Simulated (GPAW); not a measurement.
## Near-edge structure at the Ti K edge of TiSi2 (Zhiqinite, Fddd)

What does one-electron theory with a core hole give for the Ti K edge of TiSi2 (Zhiqinite, Fddd)?

Main program and level: GPAW 26.7.0; X-ray absorption from dipole matrix elements to empty bands, plane-wave PAW PBE.

The database entry behind the starting cell is an old determination (1939), so it need not match the best structure at ambient conditions.

## Step 1: Starting point

It takes space group Fddd (No. 70, orthorhombic). The conventional cell has a = 4.773 Å, b = 8.236 Å, c = 8.523 Å, α = 90.00°, β = 90.00°, γ = 90.00°. Ti has 10 Si at 2.54 to 2.75 Å nearest. Nearest to Si lie 5 Ti at 2.54 to 2.75 Å and 5 Si at 2.54 to 2.75 Å. Farther neighbours are not listed.

## Step 2: Ground state of the crystal

A plain self-consistent run shows whether there is a gap, which decides the set-up of the core-hole run.

scf.py

```python
import numpy as np
from ase import Atoms
from ase.parallel import parprint, paropen
from gpaw import GPAW, PW, FermiDirac, Mixer, MixerDif, setup_paths
from gpaw.test import gen
setup_paths.insert(0, '.')
gen('Ti', name='nch1s', xcname='PBE', corehole=(1, 0, 0), write_xml=True)
from gpaw.mpi import world
world.barrier()

atoms = Atoms('Ti2Si4',
    cell=[[0, 4.118, 4.2615],
     [2.3865, 0, 4.2615],
     [2.3865, 4.118, 0]],
    scaled_positions=[[0.5, 0.5, 0.5],
     [0.75, 0.75, 0.75],
     [0.833, 0.167, 0.833],
     [0.167, 0.833, 0.167],
     [0.417, 0.083, 0.417],
     [0.083, 0.417, 0.083]],
    pbc=True)
atoms.calc = calc = GPAW(legacy_gpaw=True, mode=PW(430, force_complex_dtype=True), xc='PBE', setups={0: 'nch1s'},
    kpts={'size': (7, 7, 7), 'gamma': True}, occupations=FermiDirac(0.05),
    charge=0, mixer=Mixer(0.1, 5, 50), maxiter=150,
    convergence={'density': 0.0001, 'eigenstates': 1e-6}, txt='scf.txt')
energy = atoms.get_potential_energy() + calc.get_reference_energy()
ef = calc.get_fermi_level()
out = dict(energy=energy, fermi=ef, forces=atoms.get_forces().tolist())
parprint(f'all-electron energy {energy:.4f} eV, Fermi level {ef:.4f} eV')
ev = np.array([[calc.get_eigenvalues(k, s) for k in range(len(calc.get_ibz_k_points()))] for s in range(calc.get_number_of_spins())])
out['homo'], out['lumo'], out['counts'] = ev[ev < ef].max(), ev[ev > ef].min(), sorted(set((ev < ef).sum((0, 2)).tolist()))
out['filled'] = (ev[:, 0] < ef).sum(1).tolist()
import json
with paropen('out.json', 'w') as f:
    json.dump(out, f)
```

Run with:

```sh
> OMP_NUM_THREADS=1 mpirun -n 4 gpaw python scf.py
```

Numbers of over 12 decimals in the logs are rounded to 6 here.

Output:

```text
Input parameters:
  convergence: {density: 0.0001,
                eigenstates: 1e-06}
  kpts: {gamma: True,
         size: (7, 7, 7)}
  maxiter: 150
  mixer: {backend: pulay,
          beta: 0.1,
          method: separate,
          nmaxold: 5,
          weight: 50}
  mode: {ecut: 430.0,
         force_complex_dtype: True,
         name: pw}
  occupations: {fixmagmom: False,
                name: fermi-dirac,
                width: 0.05}
  setups: {0: nch1s}
  xc: PBE

Initialize ...

[... PAW data sets ...]

Reference energy: -77993.406032  # eV

Spin-paired calculation

[... convergence settings ...]
Symmetries present (total): 4
  [... symmetry matrices ...]

343 k-points: 7 x 7 x 7 Monkhorst-Pack grid
64 k-points in the irreducible part of the Brillouin zone
       k-points in crystal coordinates                weights
   0:     0.00000000    0.00000000    0.00000000          1/343
   1:     0.00000000    0.14285714    0.14285714          2/343
   2:     0.00000000    0.28571429    0.28571429          2/343
   3:     0.00000000    0.42857143    0.42857143          2/343
   4:     0.14285714   -0.42857143   -0.42857143          4/343
   5:     0.14285714   -0.28571429   -0.42857143          4/343
   6:     0.14285714    0.00000000    0.14285714          2/343
   7:     0.14285714    0.14285714    0.00000000          2/343
   8:     0.14285714    0.14285714    0.14285714          8/343
   9:     0.14285714    0.14285714    0.28571429          4/343
          ...
  63:     0.42857143    0.42857143    0.42857143          8/343

Wave functions: Plane wave expansion
  Cutoff energy: 430.000 eV
  Number of coefficients (min, max): 1659, 1710
  Pulay-stress correction: 0.000000 eV/Ang^3 (de/decut=0.000000)
  Using FFTW library
  Wavefunction extrapolation:
    Improved wavefunction reuse through dual PAW basis

Occupation numbers: Fermi-Dirac:
  width: 0.0500  # eV

Eigensolver
   Davidson(niter=2)

Densities:
  Coarse grid: 30*30*30 grid
  Fine grid: 60*60*60 grid
  Total Charge: 0.000000

Density mixing:
  Method: separate
  Backend: pulay
  Linear mixing parameter: 0.1
  old densities: 5
  Width of damping distribution: 1.1
  Damping of long wavelength oscillations: 50

[... Hamiltonian set-up ...]
Number of atoms: 6
Number of atomic orbitals: 42
Number of bands in calculation: 28
Number of valence electrons: 40
Bands to converge: occupied

... initialized

Initializing position-dependent things.

Density initialized from atomic densities
Creating initial wave functions:
  28 bands from LCAO basis set

                Ti

              Si

            Ti
           Si

         Si
       Si

Atomic positions and initial magnetic moments

Positions:
   0 Ti     2.386500    4.118000    4.261500    ( 0.0000,  0.0000,  0.0000)
   1 Ti     3.579750    6.177000    6.392250    ( 0.0000,  0.0000,  0.0000)
   2 Si     2.386500    6.860588    4.261500    ( 0.0000,  0.0000,  0.0000)
   3 Si     2.386500    1.375412    4.261500    ( 0.0000,  0.0000,  0.0000)
   4 Si     1.193250    3.434412    2.130750    ( 0.0000,  0.0000,  0.0000)
   5 Si     1.193250    0.683588    2.130750    ( 0.0000,  0.0000,  0.0000)

Unit cell:
           periodic     x           y           z      points  spacing
  1. axis:    yes    0.000000    4.118000    4.261500    30     0.1239
  2. axis:    yes    2.386500    0.000000    4.261500    30     0.1239
  3. axis:    yes    2.386500    4.118000    0.000000    30     0.1239

  Lengths:   5.926070   4.884236   4.759549
  Angles:   75.818355  53.042013  51.139632

Effective grid spacing dv^(1/3) = 0.1458

iter:   1   -38.250723
iter:   2   -38.310526   -0.84  -1.22
iter:   3   -38.118775   -1.52  -1.25
iter:   4   -38.242410   -1.57  -1.62
iter:   5   -38.634395   -0.61  -1.90
iter:   6   -38.127561   -1.49  -1.60
iter:   7   -38.135019   -1.48  -2.01
iter:   8   -38.126575c  -3.08  -2.49
iter:   9   -38.127647c  -2.77  -2.78
iter:  10   -38.125598c  -3.68  -2.79
iter:  11   -38.125614c  -4.70  -3.77
iter:  12   -38.125603c  -5.68  -3.83
iter:  13   -38.125637c  -4.87  -3.81
iter:  14   -38.125601c  -5.92  -3.73
iter:  15   -38.125599c  -6.24c -4.19c

Converged after 15 iterations.

Dipole moment: (-3.098973, -5.347400, -5.533741) |e|*Ang

Energy contributions relative to reference atoms: (reference = -77993.406032)

Kinetic:        +41.914510
Potential:      -33.439120
External:        +0.000000
XC:             -46.489137
Entropy (-ST):   -0.019578
Local:           -0.102063
SIC:             +0.000000
--------------------------
Free energy:    -38.135388
Extrapolated:   -38.125599

Showing only first 2 kpts
 Kpt  Band  Eigenvalues  Occupancy
  0    18      8.06508    2.00000
  0    19      8.28160    2.00000
  0    20      8.86040    2.00000
  0    21     11.82391    0.00000

  1    18      8.92127    2.00000
  1    19      9.12565    2.00000
  1    20      9.30700    1.99988
  1    21     11.60237    0.00000

Fermi level: 9.79458

No gap
No difference between direct/indirect transitions

Forces in eV/Ang:
  0 Ti    0.00000    0.00000    0.00000
  1 Ti    0.00000    0.00000    0.00000
  2 Si   -0.00000    0.21406    0.00000
  3 Si    0.00000   -0.21406    0.00000
  4 Si    0.00000   -0.21406    0.00000
  5 Si    0.00000    0.21406    0.00000
Scalar-relativistic atomic PBE calculation for Ti (Titanium, Z=22)
Core hole in 1s state (1s occupation: 2.0)
600 radial gridpoints.
|------------------------------------------------|
|------------------------------------------------|
[... the atom generator's iteration count ...]

Energy contributions:
-------------------------
Kinetic:     +860.511654
XC:           -41.917692
Potential:  -1672.060769
-------------------------
Total:       -853.466807

state      eigenvalue         ekin         rmax
-----------------------------------------------
1s^2.0 :  -178.884102   236.117456        0.046
2s^2.0 :   -19.728922    40.906723        0.269
2p^6.0 :   -16.326572    39.665249        0.220
3s^2.0 :    -2.301366     8.380954        0.869
3p^6.0 :    -1.428160     7.112963        0.902
3d^2.0 :    -0.156485     3.683416        0.981
4s^2.0 :    -0.164137     0.832643        2.921
4p^0.0 :    -0.053893     0.437167        3.813
-----------------------------------------------
(units: Bohr and Hartree)

Generating PAW setup
Kinetic energy of the core from tauc = 796.397006
Cutoffs:
rc(s)=2.400
rc(p)=2.000
rc(d)=2.000
rc(vbar)=1.800
rc(comp)=2.300
rc(nct)=2.400

Kinetic energy of the core states: 792.039849
Charge: 0.0
Core electrons: 10.0
Valence electrons: 12.0
Pseudo-core charge: 0.000001
Shape function alpha=1.890
Pseudo-electron charge 6.356241
state    eigenvalue         norm
--------------------------------
3s(2) :    -2.301366     0.296262
4s(2) :    -0.164137     0.992018
3p(6) :    -1.428160     0.433832
4p(0) :    -0.053893     0.982293
3d(2) :    -0.156485     0.588344
*d    :     0.843515
--------------------------------

Diagonalizing with gridspacing h=0.050

state   all-electron     PAW
-------------------------------
3s:      -2.301366    -2.301666
3p:      -1.428160    -1.428851
3d:      -0.156485    -0.156983
*f:                    0.063889
-------------------------------
<dir> UserWarning: Initial realspace grid (30,24,24) inconsistent with symmetries.
  warnings.warn(
<dir> UserWarning: Initial realspace grid (30,24,24) inconsistent with symmetries.
  warnings.warn(
<dir> UserWarning: Initial realspace grid (30,24,24) inconsistent with symmetries.
  warnings.warn(
<dir> UserWarning: Using symmetrized grid: (30,30,30).

  warnings.warn('Using symmetrized grid: ({},{},{}).\n'.format(*N_c))
<dir> UserWarning: Using symmetrized grid: (30,30,30).

  warnings.warn('Using symmetrized grid: ({},{},{}).\n'.format(*N_c))
<dir> UserWarning: Using symmetrized grid: (30,30,30).

  warnings.warn('Using symmetrized grid: ({},{},{}).\n'.format(*N_c))
<dir> UserWarning: Initial realspace grid (30,24,24) inconsistent with symmetries.
  warnings.warn(
<dir> UserWarning: Using symmetrized grid: (30,30,30).

  warnings.warn('Using symmetrized grid: ({},{},{}).\n'.format(*N_c))
all-electron energy -78031.5316 eV, Fermi level 9.7946 eV
```

It took 24 s on 4 MPI ranks of Intel Xeon Platinum 8488C (Sapphire Rapids), shared host; peak memory 0.25 GiB; 93 s of CPU time.

The mesh shows no gap, so the system is treated as a metal and the core electron is put at the Fermi level (neutral cell).

## Step 3: Spectrum without a core hole, Ti atom 1

This cheap baseline ignores the attraction of the hole: it shows the absorber's empty states as they are in the ground state. The data set with a hole of occupation 0 only carries the core orbital.

The absorber has 4 Si at 2.54 Å, 2 Si at 2.74 Å, 4 Si at 2.75 Å and 4 Ti at 3.19 Å (14-fold, site symmetry 222).

xas.py

```python
import numpy as np
from ase import Atoms
from ase.parallel import parprint, paropen
from gpaw import GPAW, PW, FermiDirac, Mixer, MixerDif, setup_paths
from gpaw.test import gen
setup_paths.insert(0, '.')
gen('Ti', name='nch1s', xcname='PBE', corehole=(1, 0, 0), write_xml=True)
from gpaw.mpi import world
world.barrier()

atoms = Atoms('Ti2Si4',
    cell=[[0, 4.118, 4.2615],
     [2.3865, 0, 4.2615],
     [2.3865, 4.118, 0]],
    scaled_positions=[[0.5, 0.5, 0.5],
     [0.75, 0.75, 0.75],
     [0.833, 0.167, 0.833],
     [0.167, 0.833, 0.167],
     [0.417, 0.083, 0.417],
     [0.083, 0.417, 0.083]],
    pbc=True)
atoms.calc = calc = GPAW(legacy_gpaw=True, mode=PW(430, force_complex_dtype=True), xc='PBE', setups={0: 'nch1s'},
    kpts={'size': (9, 9, 9), 'gamma': True}, occupations=FermiDirac(0.1),
    charge=0, mixer=Mixer(0.1, 5, 50), maxiter=150,
    convergence={'density': 0.0001, 'eigenstates': 1e-6}, txt='scf.txt')
energy = atoms.get_potential_energy() + calc.get_reference_energy()
ef = calc.get_fermi_level()
out = dict(energy=energy, fermi=ef, forces=atoms.get_forces().tolist())
parprint(f'all-electron energy {energy:.4f} eV, Fermi level {ef:.4f} eV')
ev = np.array([[calc.get_eigenvalues(k, s) for k in range(len(calc.get_ibz_k_points()))] for s in range(calc.get_number_of_spins())])
out['homo'], out['lumo'], out['counts'] = ev[ev < ef].max(), ev[ev > ef].min(), sorted(set((ev < ef).sum((0, 2)).tolist()))
out['filled'] = (ev[:, 0] < ef).sum(1).tolist()

from ase.units import Ha
from gpaw.xas import dipole_matrix_elements
nb = int(calc.get_number_of_electrons() / 2) + 63
top, nb = nb, nb + 8 + nb // 12
nscf = calc.fixed_density(kpts={'size': (5, 5, 5), 'gamma': True}, nbands=nb,
    convergence={'bands': top, 'eigenstates': 5e-3}, maxiter=60, txt='nscf.txt')
cell = atoms.cell.array
ops = [cell.T @ U.T @ np.linalg.inv(cell.T) for U in nscf.wfs.kd.symmetry.op_scc]
E = np.arange(-25, 34, 0.1)
fwhm = np.interp(E, [4, 25], [0.94, 3.5])
Y, X, zero, highest = 0, 0, 1e9, 1e9
for spin in range(nscf.get_number_of_spins()):
    wfs = nscf.wfs
    mine = wfs.bd.get_slice()  # this rank's bands
    A = dipole_matrix_elements(wfs.setups[0])
    eps = np.zeros((wfs.kd.nibzkpts, nb))
    d = np.zeros((3, A.shape[1], wfs.kd.nibzkpts, nb), complex)
    for kpt in wfs.kpt_u:
        if kpt.s == spin and 0 in kpt.P_ani:
            eps[kpt.k, mine] = kpt.eps_n * Ha
            d[:, :, kpt.k, mine] = (kpt.weight * wfs.nspins / 2) ** 0.5 * np.inner(A, kpt.P_ani[0])
    world.sum(eps)
    world.sum(d)
    T = np.einsum('amkn,bmkn->abkn', d, d.conj()).real
    T = sum(np.einsum('ai,ijkn,bj->abkn', R, T, R) for R in ops) / len(ops)
    empty = eps > ef
    zero, highest = min(zero, eps[empty].min()), min(highest, eps[:, top - 1].min())
    lines = [(eps, T, empty)] if spin == 0 else lines + [(eps, T, empty)]
for eps, T, empty in lines:
    f = np.einsum('aakn->akn', T).reshape(3, -1)
    x = eps.ravel() - zero
    w = np.interp(x, E, fwhm) / 2.35482
    g = np.exp(-0.5 * ((E[:, None] - x) / w) ** 2) / (w * (2 * np.pi) ** 0.5)
    Y = Y + (f * empty.ravel()) @ g.T
    X = X + (f * ~empty.ravel()) @ g.T
out.update(E=E.round(2).tolist(), xas=Y.tolist(), xes=X.tolist(), zero=zero, valid=highest - zero, nk=len(eps), nb=nb)
for i in range(0, len(E), 10):
    parprint(f'{E[i]:7.2f}', *(f'{v:10.3e}' for v in Y[:, i]))
import json
with paropen('out.json', 'w') as f:
    json.dump(out, f)
```

Run with:

```sh
> OMP_NUM_THREADS=1 mpirun -n 4 gpaw python xas.py
```

Output:

```text
Input parameters:
  convergence: {density: 0.0001,
                eigenstates: 1e-06}
  kpts: {gamma: True,
         size: (9, 9, 9)}
  maxiter: 150
  mixer: {backend: pulay,
          beta: 0.1,
          method: separate,
          nmaxold: 5,
          weight: 50}
  mode: {ecut: 430.0,
         force_complex_dtype: True,
         name: pw}
  occupations: {fixmagmom: False,
                name: fermi-dirac,
[...]
warnings.warn(
<dir> UserWarning: Using symmetrized grid: (30,30,30).

  warnings.warn('Using symmetrized grid: ({},{},{}).\n'.format(*N_c))
<dir> UserWarning: Using symmetrized grid: (30,30,30).

  warnings.warn('Using symmetrized grid: ({},{},{}).\n'.format(*N_c))
all-electron energy -78031.5442 eV, Fermi level 9.8147 eV
[...]
32.00  3.596e-07  3.112e-07  7.168e-07
  33.00  3.085e-07  2.817e-07  6.474e-07
[key lines of the parts left out:]
Converged after 16 iterations.
Dipole moment: (-3.098918, -5.347305, -5.533643) |e|*Ang
Free energy:    -38.173970
Fermi level: 9.81466
```

Elapsed: 57 s, on 4 MPI ranks; peak memory 0.33 GiB; 3.8 min of CPU time.

The Ti K spectrum, Ti atom 1, no core hole (energy from the lowest empty level; intensity scaled to a mean of 1 over the first 20 eV; polarised curves are means over the symmetry-equivalent atoms):

```tsv
E (eV)	isotropic	ε ∥ x	ε ∥ y	ε ∥ z
-2.0	0.00	0.00	0.00	0.00
-1.5	0.00	0.00	0.00	0.00
-1.0	0.00	0.00	0.00	0.00
-0.5	0.01	0.01	0.01	0.01
0.0	0.05	0.06	0.05	0.05
0.5	0.16	0.18	0.14	0.17
1.0	0.27	0.28	0.20	0.33
1.5	0.22	0.20	0.18	0.28
2.0	0.23	0.16	0.24	0.30
2.5	0.39	0.27	0.35	0.56
3.0	0.48	0.35	0.43	0.66
3.5	0.59	0.54	0.53	0.69
4.0	0.86	0.99	0.64	0.96
4.5	0.97	1.04	0.70	1.18
5.0	0.94	0.96	0.74	1.14
5.5	1.05	1.06	0.99	1.10
6.0	1.05	0.98	1.13	1.04
6.5	0.97	0.86	1.04	1.00
7.0	0.94	0.89	0.94	1.00
7.5	0.94	0.90	0.93	0.99
8.0	0.98	0.94	1.01	0.99
8.5	1.11	1.10	1.19	1.03
9.0	1.31	1.35	1.42	1.15
9.5	1.46	1.56	1.57	1.27
10.0	1.49	1.60	1.55	1.32
10.5	1.44	1.54	1.44	1.34
11.0	1.36	1.44	1.31	1.33
11.5	1.26	1.30	1.19	1.29
12.0	1.14	1.11	1.11	1.20
12.5	1.04	0.93	1.10	1.09
13.0	0.98	0.80	1.14	1.01
13.5	0.97	0.75	1.19	0.96
14.0	0.98	0.77	1.24	0.93
14.5	1.02	0.84	1.30	0.93
15.0	1.10	0.93	1.38	0.98
15.5	1.18	1.04	1.45	1.06
16.0	1.26	1.15	1.49	1.13
16.5	1.29	1.23	1.47	1.18
17.0	1.30	1.30	1.42	1.18
17.5	1.30	1.36	1.36	1.16
18.0	1.29	1.43	1.31	1.13
18.5	1.29	1.51	1.27	1.09
19.0	1.30	1.60	1.26	1.04
19.5	1.32	1.68	1.27	1.00
20.0	1.33	1.72	1.30	0.98
20.5	1.35	1.73	1.34	0.98
21.0	1.37	1.73	1.38	1.00
21.5	1.40	1.73	1.42	1.03
22.0	1.44	1.75	1.48	1.08
22.5	1.49	1.79	1.54	1.15
23.0	1.55	1.82	1.61	1.22
23.5	1.61	1.84	1.69	1.31
24.0	1.66	1.83	1.75	1.41
24.5	1.71	1.80	1.80	1.51
25.0	1.74	1.76	1.84	1.60
25.5	1.76	1.72	1.86	1.68
26.0	1.76	1.68	1.86	1.74
26.5	1.75	1.63	1.84	1.77
27.0	1.72	1.58	1.79	1.80
27.5	1.69	1.52	1.72	1.83
28.0	1.65	1.47	1.64	1.85
28.5	1.61	1.41	1.54	1.87
29.0	1.55	1.35	1.42	1.88
29.5	1.49	1.29	1.30	1.88
30.0	1.42	1.22	1.18	1.88
30.5	1.35	1.14	1.06	1.87
31.0	1.28	1.06	0.94	1.85
31.5	1.22	0.97	0.85	1.83
```

Main maxima below 30 eV (height): 1.1 eV (0.27), 4.4 eV (0.98), 5.7 eV (1.07), 9.9 eV (1.50) and 25.9 eV (1.76). A K edge sees empty p states, which here mix into the lowest empty bands, so that weight starts at the zero.

The same matrix elements for filled bands give the Ti K emission of Ti atom 1 (ground-state approximation; energy from the lowest empty level, largest value 1):

```tsv
E (eV)	emission
-24.00	0.00
-23.25	0.00
-22.50	0.00
-21.75	0.00
-21.00	0.00
-20.25	0.00
-19.50	0.00
-18.75	0.00
-18.00	0.00
-17.25	0.00
-16.50	0.00
-15.75	0.00
-15.00	0.00
-14.25	0.00
-13.50	0.00
-12.75	0.01
-12.00	0.05
-11.25	0.16
-10.50	0.29
-9.75	0.24
-9.00	0.27
-8.25	0.29
-7.50	0.22
-6.75	0.20
-6.00	0.26
-5.25	0.33
-4.50	0.41
-3.75	0.50
-3.00	0.86
-2.25	1.00
-1.50	0.90
-0.75	0.38
0.00	0.07
0.75	0.00
1.50	0.00
2.25	0.00
3.00	0.00
```

Emission maxima: -8.6 eV (0.31) and -2.0 eV (1.00).

## Step 4: Supercell without a hole, the energy reference

The photon energy needs a difference of total energies, so the cell and mesh of the coming hole run are first run without a hole.

Edit scf.py of step 2 so:

```diff
@@ -10,15 +10,27 @@
 
-atoms = Atoms('Ti2Si4',
-    cell=[[0, 4.118, 4.2615],
-     [2.3865, 0, 4.2615],
-     [2.3865, 4.118, 0]],
-    scaled_positions=[[0.5, 0.5, 0.5],
-     [0.75, 0.75, 0.75],
-     [0.833, 0.167, 0.833],
-     [0.167, 0.833, 0.167],
-     [0.417, 0.083, 0.417],
-     [0.083, 0.417, 0.083]],
+atoms = Atoms('Ti6Si12',
+    cell=[[0, -4.118, -4.2615],
+     [0, -4.118, 4.2615],
+     [-7.1595, -4.118, 0]],
+    scaled_positions=[[0.16666667, 0.16666667, 0.66666667],
+     [0.5, 0.5, 0],
+     [0.83333333, 0.83333333, 0.33333333],
+     [0.75, 0.25, 0.5],
+     [0.08333333, 0.58333333, 0.83333333],
+     [0.41666667, 0.91666667, 0.16666667],
+     [0.83366667, 0.83366667, 0.66666667],
+     [0.167, 0.167, 0],
+     [0.50033333, 0.50033333, 0.33333333],
+     [0.49966667, 0.49966667, 0.66666667],
+     [0.833, 0.833, 0],
+     [0.16633333, 0.16633333, 0.33333333],
+     [0.41633333, 0.91633333, 0.83333333],
+     [0.74966667, 0.24966667, 0.16666667],
+     [0.083, 0.583, 0.5],
+     [0.75033333, 0.25033333, 0.83333333],
+     [0.08366667, 0.58366667, 0.16666667],
+     [0.417, 0.917, 0.5]],
     pbc=True)
 atoms.calc = calc = GPAW(legacy_gpaw=True, mode=PW(430, force_complex_dtype=True), xc='PBE', setups={0: 'nch1s'},
-    kpts={'size': (7, 7, 7), 'gamma': True}, occupations=FermiDirac(0.05),
+    kpts={'size': (3, 3, 3), 'gamma': True}, occupations=FermiDirac(0.1),
     charge=0, mixer=Mixer(0.1, 5, 50), maxiter=150,
```

Run with:

```sh
> OMP_NUM_THREADS=1 mpirun -n 4 gpaw python scf.py
```

Output:

```text
Input parameters:
  convergence: {density: 0.0001,
                eigenstates: 1e-06}
  kpts: {gamma: True,
         size: (3, 3, 3)}
  maxiter: 150
  mixer: {backend: pulay,
          beta: 0.1,
          method: separate,
          nmaxold: 5,
          weight: 50}
  mode: {ecut: 430.0,
         force_complex_dtype: True,
         name: pw}
  occupations: {fixmagmom: False,
                name: fermi-dirac,
[...]
<dir> UserWarning: Initial realspace grid (30,30,40) inconsistent with symmetries.
  warnings.warn(
<dir> UserWarning: Using symmetrized grid: (40,40,40).

  warnings.warn('Using symmetrized grid: ({},{},{}).\n'.format(*N_c))
<dir> UserWarning: Initial realspace grid (30,30,40) inconsistent with symmetries.
  warnings.warn(
<dir> UserWarning: Using symmetrized grid: (40,40,40).

  warnings.warn('Using symmetrized grid: ({},{},{}).\n'.format(*N_c))
all-electron energy -234094.6512 eV, Fermi level 9.8901 eV
[key lines of the parts left out:]
Converged after 27 iterations.
Dipole moment: (0.000000, 0.000000, 25.072946) |e|*Ang
Free energy:   -114.550976
Fermi level: 9.89010
```

It took 56 s on 4 MPI ranks; peak memory 0.3 GiB; 3.7 min of CPU time.

Reference energy: -234094.651 eV with the cores included.

[end of part 1 of 3]

[Banner, clock and machine lines of the logs are left out without a mark of their own.]

[Logs are printed without paths, hosts, clocks, repeated set-up lines and the standing remarks that a program may print on its own settings, such as how far it seeks lower states.]

[Hosts, paths, dates, database ids (printed as entryN), source tags and the programs' standing remarks are cut or masked in the printed files.]

[Lists of maxima count a maximum above −3 eV only where it reaches 4 % of the highest in the window and stands out from its surroundings by 2 % of it (1.5 % where it reaches 55 %); shoulders and weaker maxima are passed over, and of the rest the first, up to two pre-edge ones and the few strongest are named.]
